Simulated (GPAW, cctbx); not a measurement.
# By hand: from a DFT structure factor to an extinction distance in BRh

BRh, P6_3/mmc (no. 194), a = 3.3913 Å, b = 3.3913 Å, c = 4.1385 Å, α = 90.00°, β = 90.00°, γ = 120.00°.

| atom | mult. | x | y | z |
| --- | --- | --- | --- | --- |
| Rh1 | 2 | 1/3 | 2/3 | 1/4 |
| B1 | 2 | 0 | 0 | 0 |

The structure was built from the NiAs structure type, with a starting volume within about 10 % of a database entry's, and then relaxed; it need not be the stable form.

A DFT run (GPAW, PBE, 550 eV, 8×8×6 k-points (along the axes of the calculation cell), Fermi–Dirac width 0.1 eV) gives the static X-ray structure factor of 100 as 31.313 e for the conventional cell; superposed free atoms give 31.675 e. **Problem.** Find the Fourier component V of the crystal potential and the two-beam extinction distance at 200 kV in both cases.

## 1. Geometry

The cell volume is Ω = 41.22 Å³ and d(100) = 2.9370 Å, so g = 1/d = 0.3405 Å⁻¹.

## 2. The nuclei

Electrons feel nuclei as well as electrons, so the nuclear charges are summed with the same phases.

Phase sums Σ exp(2πi h·x), turned so that the total is real and positive: Rh +1.000, B -2.000. Then F_Z = 45 × (+1.000) + 5 × (-2.000) = 35.00 e. The electron term has the same sign for this reflection.

## 3. Mott–Bethe

Poisson's equation, term by term, gives V = (e/4πε₀)(F_Z − F)/(πΩg²), with e/4πε₀ = 14.3996 V Å.

The prefactor is 14.3996 × 2.9370²/(π × 41.22) = 0.95919 V per electron. Free atoms: (35.00 − 31.675) × 0.95919 = 3.189 V. Crystal: (35.00 − 31.313) × 0.95919 = 3.536 V. F changes by -1.14 % and V by +10.9 %: the same 0.36 e is measured against F_Z − F = 3.3 e in place of F = 31.7 e.

## 4. Extinction distance

In the two-beam case ξ = 1/(λU) with U = 2γm₀eV/h², that is ξ = 150.41 V Å²/(γλV).

At 200 kV, λ = 0.02508 Å and γ = 1.3914. Free atoms: ξ = 1352 Å. Crystal: ξ = 1219 Å. The thickness fringes go as sin²(πt/ξ), so the two patterns slip by a quarter of a period when t|1/ξ₁ − 1/ξ₀| = 1/4, at t ≈ 310 nm. Thermal motion, absorption and many-beam coupling, left out here, change a real pattern.

## 5. Answer

V(100) is 3.54 V against 3.19 V, and ξ is 1219 against 1352 Å. Limits: static atoms, two beams.

Run times and hardware (BRh), on shared hosts:

| program | run | level | atoms | k-mesh | cutoff | hardware | wall time |
| --- | --- | --- | --- | --- | --- | --- | --- |
| GPAW | relaxation | PBE | 4 | 7×7×4 | 670 eV | 4 MPI ranks of Arm Neoverse N1 | 1.9 min |
| GPAW | SCF and density | PBE | 4 | 8×8×6 | 550 eV | 4 MPI ranks of Arm Neoverse N1 | 21 s |
| cctbx | structure factors | – | – | – | – | 1 thread of Arm Neoverse N1 | 0.45 s |

Each time is that of one step. Some steps read the files of earlier runs, which need not all be listed here.
